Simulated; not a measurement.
# Simulated STM of 1T-CrO2, 2 layers, AB, part 2 of 3

Aim: Tersoff-Hamann images and vacuum spectra of 1T-CrO2, 2 layers, AB.

Plane-wave DFT, r2SCAN-D4, built-in PAW (the session's first sound run).

So far. Step 2 (Relaxing the slab): The lattice constant a goes from 2.784 to 2.875 Å.

### Step 3. Band densities for the images

This step: plane-wave DFT, r2SCAN-D4, built-in PAW; Tersoff-Hamann images.

In the Tersoff-Hamann model the current follows the density of the states between the Fermi level and the bias, at the tip's place. That density is a faint tail, so the mesh is dense, empty bands are added and converged tightly, and narrow windows give the spectrum.

The cell differs from the one that the last finished run ended in (c 45.381 → 23.308 Å).

input.yaml reads:

```yaml
crystal:
  lattice:
    - [2.8752177121, 0.0, 0.0]
    - [-1.4376088561, 2.4900115801, 0.0]
    - [0.0, 0.0, 23.308162309]
  atoms:
    - { symbol: O, position: [0.6666666667, 0.3333333333, 0.3646791149], spin: -0.09 }
    - { symbol: Cr, position: [0.0, 0.0, 0.4049123273], spin: 1.83 }
    - { symbol: O, position: [0.3333333333, 0.6666666667, 0.4450646155], spin: -0.1 }
    - { symbol: O, position: [0.0, 0.0, 0.5549353845], spin: -0.1 }
    - { symbol: Cr, position: [0.3333333333, 0.6666666667, 0.5950876727], spin: 1.83 }
    - { symbol: O, position: [0.6666666667, 0.3333333333, 0.6353208851], spin: -0.09 }
magnetization:
  spin_polarized: true
kpoints:
  mp_grid: { grid: [24, 24, 1] }
hamiltonian:
  xc: r2scan
  dispersion: d4
scf:
  occupations: { method: fermi_dirac, width: 0.05 }
  convergence: { dr2_threshold: 1.0e-09 }
  n_extra_bands: 13
efield:
  axis: 3
  dipole_correction: true
  ramp_position: 0.97
  ramp_width: 0.06
output:
  band_densities:
    - { e_range: [-0.8, 0] }
    - { e_range: [-2.0, 0] }
    - { e_range: [-3.0, 0] }
    - { e_range: [0, 0.8] }
    - { e_range: [0, 2.0] }
    - { e_range: [0, 3.0] }
    - { e_range: [-3.0, -2.8] }
    - { e_range: [-2.8, -2.6] }
    - { e_range: [-2.6, -2.4] }
    - { e_range: [-2.4, -2.2] }
    - { e_range: [-2.2, -2.0] }
    - { e_range: [-2.0, -1.8] }
    - { e_range: [-1.8, -1.6] }
    - { e_range: [-1.6, -1.4] }
    - { e_range: [-1.4, -1.2] }
    - { e_range: [-1.2, -1.0] }
    - { e_range: [-1.0, -0.8] }
    - { e_range: [-0.8, -0.6] }
    - { e_range: [-0.6, -0.4] }
    - { e_range: [-0.4, -0.2] }
    - { e_range: [-0.2, 0.0] }
    - { e_range: [0.0, 0.2] }
    - { e_range: [0.2, 0.4] }
    - { e_range: [0.4, 0.6] }
    - { e_range: [0.6, 0.8] }
    - { e_range: [0.8, 1.0] }
    - { e_range: [1.0, 1.2] }
    - { e_range: [1.2, 1.4] }
    - { e_range: [1.4, 1.6] }
    - { e_range: [1.6, 1.8] }
    - { e_range: [1.8, 2.0] }
    - { e_range: [2.0, 2.2] }
    - { e_range: [2.2, 2.4] }
    - { e_range: [2.4, 2.6] }
    - { e_range: [2.6, 2.8] }
    - { e_range: [2.8, 3.0] }
  band_residual_tolerance: 0.0001
  dos: { projected: true, e_range: [-5, 4] }
  write_potential: true
  write_density: true
  volumetric_format: npy
```

On the command line:

```sh
dft run input.yaml --threads 4 --pin off --max-ram 6144MiB --backend cpu --events-out ev --progress --plain --runs-dir out
```

Numbers of over 12 decimals in the logs are rounded to 6 here.

Log:

```text
[...]
Crystal: 6 atoms, lattice volume = 166.871 Å³
Basis set: ecut = 500 eV, 4189 PW (Γ), exchange–correlation on 96×96×720 points (64 copies of the dense FFT grid, shifted against one another)
Bands: 39, of which v1, the nominal top of the filled ones, is band 26 counted from 1 (25 counted from 0)
Symmetry: 6 space group operations
k-points: 61 of 576 (time reversal used)
[...]
Starting moments: Σ|m| = 4.04 μB on 6 of 6 sites
[...]
SCF iter   1: F=—  HF=-9031.948310 eV  |F-HF|=—  |Δ(HF+E_count)|=         —  Δρ=6.45e-2 (↑5.32e-2 ↓6.45e-2)  dr2=2.27e1  dr2_τ=3.14e-1  dr2_m=3.80e-1  M=3.992 μB ∫|m|=4.070 μB  β_m=1.00  ethr=3.10e-3  p=-0.000 e·Å  D=-7.28e-15 V/Å  ΔV_dip=0.00 eV  dr2_dipole=5.27e-9  V_vac-E_F(+/−)=4.65/4.65 eV  ⟨swp⟩=7.7  Hψ=22109  notcnv=0  defer=130
[...]
efield: sawtooth ramp at fractional position 0.9700 (set: `efield.ramp_position`, or a place that a band, a saddle search or an elastic batch's reference lends), width 0.0600; the density the first Hamiltonian is built on has a dipole p = -0.000 e·Å; the dipole correction subtracts the counter field D = -7.28e-15 V/Å, which shifts the + side's vacuum level by +0.00 eV against the − side's; the planar-averaged density in the ramp window peaks in size at 4.1e-6 e/Å³
[...]
SCF iter   2: F=—  HF=-9035.904711 eV  |F-HF|=—  |Δ(HF+E_count)|=    3.96e0  Δρ=3.72e-2 (↑3.08e-2 ↓3.72e-2)  dr2=8.65e0  dr2_τ=2.99e-2  dr2_m=3.68e-2  M=4.000 μB ∫|m|=4.110 μB  β_m=1.00  ethr=3.10e-3  p=-0.000 e·Å  D=-2.92e-5 V/Å  ΔV_dip=0.00 eV  dr2_dipole=8.22e-8  V_vac-E_F(+/−)=5.62/5.62 eV  ⟨swp⟩=3.0  Hψ=10875  notcnv=0  defer=588  κ⁻¹=1.0e0(r=1)
[...]
SCF iter  28: F=-9041.462157 eV  HF=-9041.462157 eV  |F-HF|=1.18e-10  |Δ(HF+E_count)|=  2.91e-11  Δρ=7.30e-8 (↑7.30e-8 ↓4.28e-8)  dr2=6.54e-11  dr2_τ=4.17e-13  dr2_m=7.51e-13  M=4.000 μB ∫|m|=4.868 μB  ethr=1.00e-12  p=0.000 e·Å  D=9.56e-8 V/Å  ΔV_dip=-0.00 eV  dr2_dipole=7.05e-12  V_vac-E_F(+/−)=7.53/7.53 eV  ⟨swp⟩=8.8  Hψ=15657  notcnv=0
[...]
SCF 1 converged in 28 iterations: F = -9041.462157 eV  dr2 = 6.54e-11
[...]
this state was not tested for a lower state beside it, because the mixer in use, unlike msr1, does not test its closes by its own steps (another_mixer; see scf.mixing.algorithm and scf.lower_state_search)
SCF converged after 28 iterations
[...]
Magnetization: 4.0000 μB (28.0000 up, 24.0000 down)
Absolute magnetization: 4.8676 μB (∫|ρ↑−ρ↓|, with the PAW one-centre terms)
[...]
Per-site moments (μB) at R_I (Å): [(-0.092425, 0.786462), (1.831746, 0.786079), (-0.098133, 0.786079), (-0.098132, 0.786079), (1.831747, 0.786079), (-0.092425, 0.786462)]
Free energy (F): -9041.462157 eV
[...]
Internal energy: -9041.434557 eV  (E = F + TS)
E sigma→0 (E₀):  -9041.448357 eV
Entropy (-TS):   -0.027600 eV (-4.600 meV/atom)
Fermi energy:    -1.525300 eV
Dipole field:    D = -0.000004 V/Å  (p = -0.000004 e·Å, saw-weighted, corrected)
Work function:   Φ+ = 7.5292 eV   Φ− = 7.5291 eV
Levels:          The Fermi level and band energies are counted from a zero that moves with the ramp; work functions are not
[...]
--- Band table (eV; the first three rows and the last of 122) ---
  k-point 0 ↑: bands = [... 22 lower, -2.9893, -2.9725, -2.9563, -2.9563, -2.9491, -2.9491, -0.7104, -0.6282, ... 9 higher]
  k-point 1 ↑: bands = [... 22 lower, -3.2776, -2.9520, -2.7108, -2.6906, -2.6722, -2.6648, -0.7128, -0.6265, ... 9 higher]
  k-point 2 ↑: bands = [... 22 lower, -3.5185, -2.8930, -2.5087, -2.4331, -2.4126, -2.3868, -0.7237, -0.6280, ... 9 higher]
  k-point 60 ↓: bands = [... 22 lower, -4.2694, -4.2694, 0.7083, 0.7083, 1.7073, 1.7100, 1.7112, 1.7112, ... 9 higher]
--- Band densities, each state counted as filled ---
  window                                       electrons  max residual (eV)  cut levels
  e_range: [-0.8, 0]                 3.458333 + 0.000000             1.9e-6           0
  e_range: [-2, 0]                   5.319444 + 1.289931             1.9e-6           0
  e_range: [-3, 0]                   6.572917 + 3.230903             2.0e-6           0
  e_range: [0, 0.8]                  1.857639 + 0.000000             3.6e-5           0
  e_range: [0, 2]                    1.996528 + 0.000000             3.6e-5           0
  e_range: [0, 3]                    1.996528 + 2.961806             3.6e-5           0
  e_range: [-3, -2.8]                0.229167 + 0.463542             1.5e-6           0
  e_range: [-2.8, -2.6]              0.173611 + 0.277778             1.9e-6           0
  e_range: [-2.6, -2.4]              0.197917 + 0.303819             1.4e-6           0
  e_range: [-2.4, -2.2]              0.314236 + 0.494792             1.5e-6           0
  e_range: [-2.2, -2]                0.338542 + 0.401042             2.0e-6           0
  e_range: [-2, -1.8]                0.338542 + 0.354167             1.6e-6           0
  e_range: [-1.8, -1.6]              0.250000 + 0.456597             1.6e-6           0
  e_range: [-1.6, -1.4]              0.348958 + 0.322917             1.8e-6           0
  e_range: [-1.4, -1.2]              0.302083 + 0.156250             1.8e-6           0
  e_range: [-1.2, -1]                0.256944 + 0.000000             1.6e-6           0
  e_range: [-1, -0.8]                0.364583 + 0.000000             1.7e-6           0
  e_range: [-0.8, -0.6]              1.104167 + 0.000000             1.6e-6           0
  e_range: [-0.6, -0.4]              1.072917 + 0.000000             1.7e-6           0
  e_range: [-0.4, -0.2]              0.645833 + 0.000000             1.9e-6           0
  e_range: [-0.2, 0]                 0.635417 + 0.000000             1.9e-6           0
  e_range: [0, 0.2]                  0.649306 + 0.000000             1.8e-6           0
  e_range: [0.2, 0.4]                0.791667 + 0.000000             1.8e-6           0
  e_range: [0.4, 0.6]                0.187500 + 0.000000             6.1e-6           0
  e_range: [0.6, 0.8]                0.229167 + 0.000000             3.6e-5           0
  e_range: [0.8, 1]                  0.138889 + 0.000000             1.8e-5           0
  e_range: [1, 1.2]                  0.000000 + 0.000000                  -           0
  e_range: [1.2, 1.4]                0.000000 + 0.000000                  -           0
  e_range: [1.4, 1.6]                0.000000 + 0.000000                  -           0
  e_range: [1.6, 1.8]                0.000000 + 0.000000                  -           0
  e_range: [1.8, 2]                  0.000000 + 0.000000                  -           0
  e_range: [2, 2.2]                  0.000000 + 0.303819             2.3e-5           0
  e_range: [2.2, 2.4]                0.000000 + 1.085069             2.9e-5           0
  e_range: [2.4, 2.6]                0.000000 + 0.697917             1.6e-5           0
  e_range: [2.6, 2.8]                0.000000 + 0.343750             1.7e-5           0
  e_range: [2.8, 3]                  0.000000 + 0.531250             1.3e-5           0
```

Wall time 1.7 min (4 threads of Arm Neoverse V2, shared host); peak memory 1.6 GiB; 6.6 min of CPU time.

The column dr2 measures how far the density is from self-consistency, as an energy; F and HF (Harris–Foulkes) agree once it is small.

This step gave:

- energy at zero smearing: -9041.4484 eV
- site moments: -0.09243, 1.832, -0.09813, -0.09813, 1.832, -0.09242 μB
- work function, upper face: 7.529 eV
- dipole along the normal: -3.52e-6 e·Å
- decay constant at -0.8 V: 1.598 Å⁻¹
- decay constant at -2 V: 1.616 Å⁻¹
- decay constant at -3 V: 1.635 Å⁻¹
- decay constant at +0.8 V: 1.504 Å⁻¹
- decay constant at +2 V: 1.463 Å⁻¹
- decay constant at +3 V: 1.423 Å⁻¹

Tip height over the top atom over a1 and a2. Constant current at the density 3.320e-07 e/Å^3, sample bias +2 V.

Values in Å, 12 rows by 16 columns, each cell a mean:
```
3.989 3.989 3.990 3.990 3.991 3.992 3.993 3.993 3.993 3.993 3.992 3.991 3.990 3.990 3.989 3.989
3.991 3.990 3.987 3.985 3.983 3.982 3.981 3.980 3.981 3.983 3.985 3.986 3.989 3.991 3.992 3.992
3.994 3.990 3.985 3.980 3.975 3.973 3.972 3.972 3.976 3.980 3.985 3.990 3.995 3.997 3.998 3.997
3.997 3.991 3.983 3.977 3.970 3.968 3.969 3.972 3.979 3.986 3.994 4.000 4.005 4.007 4.007 4.004
4.000 3.992 3.981 3.975 3.969 3.969 3.973 3.979 3.989 3.997 4.006 4.013 4.017 4.017 4.014 4.009
4.001 3.992 3.981 3.976 3.973 3.976 3.982 3.991 4.003 4.011 4.020 4.025 4.027 4.025 4.019 4.013
4.001 3.992 3.983 3.980 3.981 3.986 3.995 4.004 4.016 4.024 4.031 4.034 4.033 4.030 4.021 4.013
3.998 3.991 3.985 3.984 3.989 3.995 4.006 4.016 4.026 4.033 4.037 4.037 4.034 4.029 4.019 4.010
3.995 3.990 3.988 3.990 3.996 4.004 4.014 4.022 4.030 4.035 4.036 4.035 4.030 4.023 4.013 4.005
3.992 3.990 3.990 3.994 4.001 4.008 4.017 4.022 4.028 4.030 4.030 4.027 4.020 4.014 4.005 3.999
3.990 3.989 3.992 3.995 4.002 4.007 4.013 4.017 4.020 4.020 4.018 4.015 4.009 4.004 3.997 3.993
3.989 3.989 3.991 3.994 3.998 4.001 4.004 4.006 4.007 4.007 4.004 4.002 3.998 3.995 3.991 3.989
```
Columns: a1 from 0 to 0.958; rows upwards: a2 from 0 to 0.958.

Tip height over the top atom over a1 and a2. Constant current at the density 4.043e-05 e/Å^3, sample bias +3 V.

Ten even steps from '_' (2.39 Å) to '@' (2.63 Å):
```
........::::::------========------::::::........
..........::::::::----------::::::::............
..............::::::::::::::::..................
::::..................................::::::::::
::::::........____________........::::::::----::
--::::......______________......::::------------
----::::..________________..::::----============
==--::::..______________..::::--====++++++++++==
==----::..____________..::----==++************++
++==--::..__________..::--==++++**##########**++
++==--::..________..::--==++****####%%%%####****
++==--::..______..::--==++**####%%%%%%%%%%####**
++==--::........::--==++**##%%%%@@@@@@@@%%%%##**
++--::::......::::--++**##%%%%@@@@@@@@@@%%%%##**
==--::........::--==++**##%%@@@@@@@@@@@@%%##**++
==--::......::--==++**##%%@@@@@@@@@@@@@@%%##**++
--::::....::::--==**####%%@@@@@@@@@@@@%%####**==
--::......::--==++**##%%%%@@@@@@@@@@%%%%##**++==
::::....::::--==++**##%%%%@@@@@@@@%%%%##**++==--
::......::::--==++**####%%%%%%%%%%####**++==--::
........::----==++**######%%%%######**++==----::
........::----==++******######******++==----::..
........::::--====++++********++++====--::::....
........::::----====++++++++++====----::::......
```
Columns: a1 from 0 to 0.958; rows upwards: a2 from 0 to 0.958.

Tip height over the top atom over a1 and a2. Constant current at the density 4.685e-05 e/Å^3, sample bias +3 V, tip polarisation 0.4 along the up spin.

Ten even steps from '0' (2.35 Å) to '9' (2.64 Å):
```
222233344444444443332222
222223333333333333222222
222222222222222222222222
332222211111112222233333
333221111111111223333333
433221100000112233444444
443211000000112344555555
543211000001123455566655
543211000011234556677665
543211000112345667777766
543211001123456778888776
543211111234567888888876
543211112345678899998876
543221223456788999998876
543222234567889999998876
543222345567899999998765
433223345678899999988765
432223455678899999887655
332233456778899998877654
322233456778888888776543
222233456677888877665433
222233455667777766554332
222233455566666655543322
222233445555555554433222
```
Columns: a1 from 0 to 0.958; rows upwards: a2 from 0 to 0.958.

Tip height over the top atom over a1 and a2. Constant current at the density 9.146e-05 e/Å^3, sample bias -3 V, tip polarisation 0.4 along the up spin.

Values in Å, 12 rows by 16 columns, each cell a mean:
```
2.37 2.38 2.40 2.42 2.44 2.45 2.47 2.47 2.47 2.47 2.45 2.43 2.41 2.39 2.38 2.37
2.40 2.40 2.40 2.40 2.40 2.40 2.40 2.40 2.40 2.40 2.40 2.40 2.40 2.40 2.40 2.40
2.44 2.43 2.40 2.38 2.36 2.34 2.34 2.34 2.36 2.38 2.40 2.42 2.44 2.46 2.46 2.46
2.48 2.45 2.40 2.37 2.33 2.31 2.32 2.34 2.38 2.42 2.46 2.49 2.51 2.52 2.52 2.51
2.51 2.46 2.41 2.36 2.32 2.32 2.35 2.39 2.45 2.49 2.53 2.56 2.57 2.58 2.56 2.54
2.52 2.47 2.41 2.37 2.35 2.36 2.41 2.46 2.52 2.56 2.60 2.61 2.62 2.61 2.59 2.56
2.51 2.46 2.40 2.38 2.38 2.42 2.48 2.53 2.58 2.61 2.64 2.65 2.65 2.63 2.60 2.57
2.49 2.44 2.40 2.39 2.43 2.47 2.53 2.58 2.62 2.64 2.66 2.66 2.65 2.63 2.59 2.55
2.46 2.42 2.40 2.41 2.46 2.51 2.56 2.60 2.63 2.65 2.66 2.65 2.63 2.60 2.56 2.51
2.42 2.39 2.40 2.43 2.48 2.52 2.57 2.60 2.63 2.64 2.63 2.62 2.59 2.56 2.51 2.47
2.38 2.38 2.40 2.44 2.48 2.52 2.56 2.58 2.60 2.60 2.59 2.57 2.53 2.50 2.45 2.41
2.36 2.37 2.40 2.43 2.47 2.50 2.52 2.54 2.54 2.54 2.52 2.50 2.47 2.44 2.40 2.38
```
Columns: a1 from 0 to 0.958; rows upwards: a2 from 0 to 0.958.

Density over a1 and a2. Constant height 4 Å over the top atom, sample bias +2 V, tip polarisation 0.4 along the up spin.

Ten even steps from '0' (4.24 × 1e-7 e/Å³) to '9' (5.22 × 1e-7 e/Å³):
```
222223333333333333322222
222222222222222222222222
222222222111122222222222
322221111111111122223333
332211100000011122333333
332211000000011223334443
332210000000012233444444
432210000000122344555554
432110000001123455666655
432110000011234566676665
432110000112345677777765
432110001123456788888765
432211112234567889988765
432211122345678999998765
432211223456789999998765
432222234567889999988765
332222334567899999987654
332223345667899999876654
322223345677889988776543
322233445667888887665443
222233445667777776654433
222233445566666665544332
222233344555555554433322
222233334444444443333222
```
Columns: a1 from 0 to 0.958; rows upwards: a2 from 0 to 0.958.

The local density of states 4 A over the top atom by energy, zero at the Fermi level; values in e/(Å³ eV):

| energy (eV) | mean over the cell | over O (atom 6) | over Cr (atom 5) |
| --- | --- | --- | --- |
| -2.90 | 2.2e-8 | 2.6e-8 | 2.0e-8 |
| -2.70 | 1.8e-8 | 2.6e-8 | 1.4e-8 |
| -2.30 | 1.6e-7 | 2.1e-7 | 1.3e-7 |
| -2.10 | 1.6e-7 | 2.2e-7 | 1.1e-7 |
| -1.70 | 3.9e-7 | 4.7e-7 | 3.4e-7 |
| -1.50 | 5.8e-7 | 6.7e-7 | 5.3e-7 |
| -1.30 | 5.5e-7 | 6.2e-7 | 5.2e-7 |
| -0.90 | 3.6e-8 | 4.0e-8 | 3.4e-8 |
| -0.70 | 1.2e-7 | 1.4e-7 | 1.1e-7 |
| -0.50 | 1.7e-7 | 2.1e-7 | 1.4e-7 |
| -0.10 | 1.6e-7 | 2.0e-7 | 1.3e-7 |
| 0.10 | 2.1e-7 | 2.7e-7 | 1.7e-7 |
| 0.50 | 2.3e-7 | 2.5e-7 | 2.1e-7 |
| 0.70 | 5.5e-7 | 5.8e-7 | 5.3e-7 |
| 0.90 | 4.2e-7 | 4.4e-7 | 4.1e-7 |
| 1.30 | 0 | 0 | 0 |
| 1.50 | 0 | 0 | 0 |
| 1.70 | 0 | 0 | 0 |
| 2.10 | 7.5e-8 | 7.3e-8 | 6.8e-8 |
| 2.30 | 3.3e-7 | 3.2e-7 | 3.3e-7 |
| 2.70 | 1.0e-7 | 1.1e-7 | 9.1e-8 |
| 2.90 | 1.5e-7 | 1.6e-7 | 1.4e-7 |

The spin polarisation of the vacuum states at 4 A by energy, zero at the Fermi level:

| energy (eV) | mean over the cell | over O (atom 6) | over Cr (atom 5) |
| --- | --- | --- | --- |
| -2.90 | -0.708 | -0.780 | -0.679 |
| -2.70 | -0.430 | -0.433 | -0.389 |
| -2.50 | -0.755 | -0.693 | -0.807 |
| -2.30 | -0.235 | -0.247 | -0.227 |
| -2.10 | -0.431 | -0.364 | -0.580 |
| -1.90 | 0.0889 | 0.0772 | 0.0812 |
| -1.70 | -0.389 | -0.386 | -0.397 |
| -1.50 | -0.165 | -0.149 | -0.177 |
| -1.30 | 0.360 | 0.350 | 0.367 |
| -1.10 | 1 | 1 | 1 |
| -0.90 | 1 | 1 | 1 |
| -0.70 | 1 | 1 | 1 |
| -0.50 | 1 | 1 | 1 |
| -0.30 | 1 | 1 | 1 |
| -0.10 | 1 | 1 | 1 |
| 0.10 | 1 | 1 | 1 |
| 0.30 | 1 | 1 | 1 |
| 0.50 | 1 | 1 | 1 |
| 0.70 | 1 | 1 | 1 |
| 0.90 | 1 | 1 | 1 |
| 1.10 | - | - | - |
| 1.30 | - | - | - |
| 1.50 | - | - | - |
| 1.70 | - | - | - |
| 1.90 | - | - | - |
| 2.10 | -1 | -1 | -1 |
| 2.30 | -1 | -1 | -1 |
| 2.50 | -1 | -1 | -1 |
| 2.70 | -1 | -1 | -1 |
| 2.90 | -1 | -1 | -1 |

States from 0 to 0.8 eV. Table of planar mean of the window's density by height over the top atom:

| height over the top atom (Å) | planar mean of the window's density (e/Å³) |
| --- | --- |
| 1.50 | 5.3e-4 |
| 1.75 | 2.4e-4 |
| 2.00 | 1.1e-4 |
| 2.25 | 5.1e-5 |
| 2.50 | 2.4e-5 |
| 2.75 | 1.1e-5 |
| 3.00 | 5.1e-6 |
| 3.25 | 2.4e-6 |
| 3.50 | 1.1e-6 |
| 3.75 | 5.3e-7 |
| 4.00 | 2.5e-7 |
| 4.25 | 1.2e-7 |
| 4.50 | 5.5e-8 |
| 4.75 | 2.6e-8 |
| 5.00 | 1.3e-8 |
| 5.25 | 6.0e-9 |
| 5.50 | 2.9e-9 |
| 5.75 | 1.4e-9 |
| 6.00 | 6.7e-10 |
| 6.25 | 3.2e-10 |
| 6.50 | 1.6e-10 |
| 6.75 | 7.6e-11 |
| 7.00 | 3.7e-11 |

Projected DOS per atom over height of the atomic layer and energy from the Fermi level. Layers: O Cr O O Cr O from below.

Ten even steps from '_' (0.00 states/eV) to '@' (2.32 states/eV), each cell a mean:
```
..++....++..
..@@....@@..
__@@____@@__
__**____**__
__==____==__
____________
____________
____________
__..____..__
..==....==..
..==....==..
..##____##..
__..____..__
--__----__--
--__----__--
--__----__--
::__::::__::
++::++++::++
++::====::++
::..::::..::
--::====::--
==::====::==
```
Columns: height of the atomic layer (Å) from 8.5 to 14.8 (not evenly spaced); rows upwards: energy from the Fermi level (eV) from -4.97 to 3.92.

Spin density in the ca plane at fractional y = 0.000, with atoms of Cr and O within 0.2 Å of it.

Values in e/Å³, 5 rows by 16 columns, each cell a mean:
```
 0.0  0.0  0.0  0.0  0.0  0.0  0.0  0.1  1.2  0.3  0.0  0.0 -0.1  0.0  0.0  0.0
 0.0  0.0  0.0  0.0  0.0  0.0  0.0  0.0  0.1  0.0  0.0  0.0  0.0  0.1  0.0  0.0
 0.0  0.0  0.0  0.0  0.0  0.0  0.0  0.0  0.0  0.0  0.0  0.0  0.1  0.1  0.0  0.0
 0.0  0.0  0.0  0.0  0.0  0.0  0.0  0.0  0.3  0.1  0.0  0.0  0.0  0.0  0.0  0.0
 0.0  0.0  0.0  0.0  0.0  0.0  0.0  0.1  1.8  0.4  0.0  0.0 -0.1  0.0  0.0  0.0
```
Columns run along c (16.0 Å, from fractional 0.04 to 0.73 of the cell), rows up along a (2.9 Å). Atoms in or near the plane, at fractional coordinates: Cr at (0.40, 0.00), O at (0.55, 0.00).

(Continued in part 3 of 3.)

[Logs are printed without paths, hosts, clocks, repeated set-up lines and the standing remarks that a program may print on its own settings, such as how far it seeks lower states.]

[Hosts, paths, dates, database ids (printed as entryN), source tags and the programs' standing remarks are cut or masked in the printed files.]
